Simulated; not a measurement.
Records of electronic-structure calculations.

Al15Os (Os on 6 % of the Al sites, one arrangement): core-level shifts. The structure is cubic, space group Im-3m (No. 229). Conventional cell: a = 7.924 Å, b = 7.924 Å, c = 7.924 Å, α = 90.00°, β = 90.00°, γ = 90.00°. Nearest to Al lie 11 Al at 2.76 to 2.84 Å and 1 Os at 2.76 Å. Nearest to Al lie 12 Al at 2.80 to 2.84 Å. Os has 12 Al at 2.76 Å nearest. It derives from Al. Farther neighbours are not listed. The calculation used DFT, PBEsol, plane-wave PAW, default files, scalar-relativistic, with cutoff 420 eV, 6×6×6 k-mesh, Fermi-Dirac occupations, smearing width 0.08 eV, photon energies (21.2, 40.8, 1486.7, 5950, 9251.7) eV, gaussian fwhm 0.1 eV, lorentzian fwhm at zero 0.1 eV, lorentzian slope 0.05 eV per eV, sample temperature 77 K, light unpolarised, analyser angle 60 deg from the beam (unpolarised) or the polarisation (linear), emission gaussian fwhm 0.8 eV, DOS method Gaussian, paw, PAW set soft 2 in one of its runs. The spread of the Al level over the listed sites is 0.00 eV, the strongest listed peak within 13 eV of the zero, at 1486.7 eV is 2.3 eV binding, mostly Os 5d and the strongest listed peak within 13 eV of the zero, at 21.2 eV is 2.4 eV binding, mostly Os 5d. The Os 5d centre of the filled part is -2.81 eV (7.3 states an atom). It took 3 runs, 3.1 min in all on 4 threads of Arm Neoverse V1, shared host (the runs of this entry). Over the listed sites the core levels spread as follows: Al 0.00 eV. At 21.2 eV the valence spectrum has its highest listed peaks within 10.8 eV at 0.9 eV (Os 5d), 1.5 eV (Os 5d), 2.4 eV (Os 5d), 3.9 eV (Os 5d) and 4.5 eV (Os 5d). Spin–orbit coupling is left out, which matters for the heavy atoms here.

[Hosts, paths, dates, database ids (printed as entryN), source tags and the programs' standing remarks are cut or masked in the printed files.]

[Maps of the electrostatic potential energy from the program leave out the sawtooth potential of an applied field or a dipole correction, so their vacuum need not be flat; work functions include it.]
